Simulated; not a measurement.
# Calculated records

```
Simulated STM of Fe(100)-c(2x2)-Co surface alloy
1.0
     4.05879    0.00000    0.00000
     0.00000    4.05879    0.00000
     0.00000    0.00000   23.04000
Fe Co
9 1
Direct
  0.00000 0.00000 0.36892
  0.50000 0.50000 0.36892
  0.00000 0.50000 0.43121
  0.50000 0.00000 0.43121
  0.00000 0.00000 0.49505
  0.50000 0.50000 0.49448
  0.00000 0.50000 0.55688
  0.50000 0.00000 0.55688
  0.00000 0.00000 0.61677
  0.50000 0.50000 0.61337
# method: plane-wave DFT, PBE-D3(BJ), built-in PAW; Tersoff-Hamann images (and 1 further level or step)
# program: unnamed code
# settings of one run: cutoff 420 eV, 16×16×1 k-mesh, Fermi-Dirac occupations, smearing width 0.05 eV, collinear spin, surface Fe(100)-c(2x2)-Co surface alloy, biases (-0.3, -1, -2, 0.3, 1, 2) V, heights (3.5) Å, starting moments 2.5 2.5 2.5 2.5 2.5 2.5 2.5 2.5 2.5 2 μB
# cost: 4 runs, 19 min in all on 4 threads of AMD EPYC 7R43, shared host (the runs of this entry)
# notes: The run is spin-polarised, with a total moment of 25.93 μB a cell (absolute 27.10). The program’s warnings: dispersion switch in reach, moment headroom below auto and xc potential rough in thin density. The in-plane cell was held at the value typed in, not relaxed.
# work function: 3.94 eV
# filled states, sample bias -0.3 V, setpoint the mean density at 3.5 Å: corrugation 0.067 Å, highest over Fe
# filled states, sample bias -1 V, setpoint the mean density at 3.5 Å: corrugation 0.044 Å, highest over Fe
# filled states, sample bias -2 V, setpoint the mean density at 3.5 Å: corrugation 0.055 Å, highest over Fe
# empty states, sample bias +0.3 V, setpoint the mean density at 3.5 Å: corrugation 0.024 Å, highest over Co
# empty states, sample bias +1 V, setpoint the mean density at 3.5 Å: corrugation 0.12 Å, highest over Co
# empty states, sample bias +2 V, setpoint the mean density at 3.5 Å: corrugation 0.12 Å, highest over Fe
```

[Logs are printed without paths, hosts, clocks, repeated set-up lines and the standing remarks that a program may print on its own settings, such as how far it seeks lower states.]

[Hosts, paths, dates, database ids (printed as entryN), source tags and the programs' standing remarks are cut or masked in the printed files.]
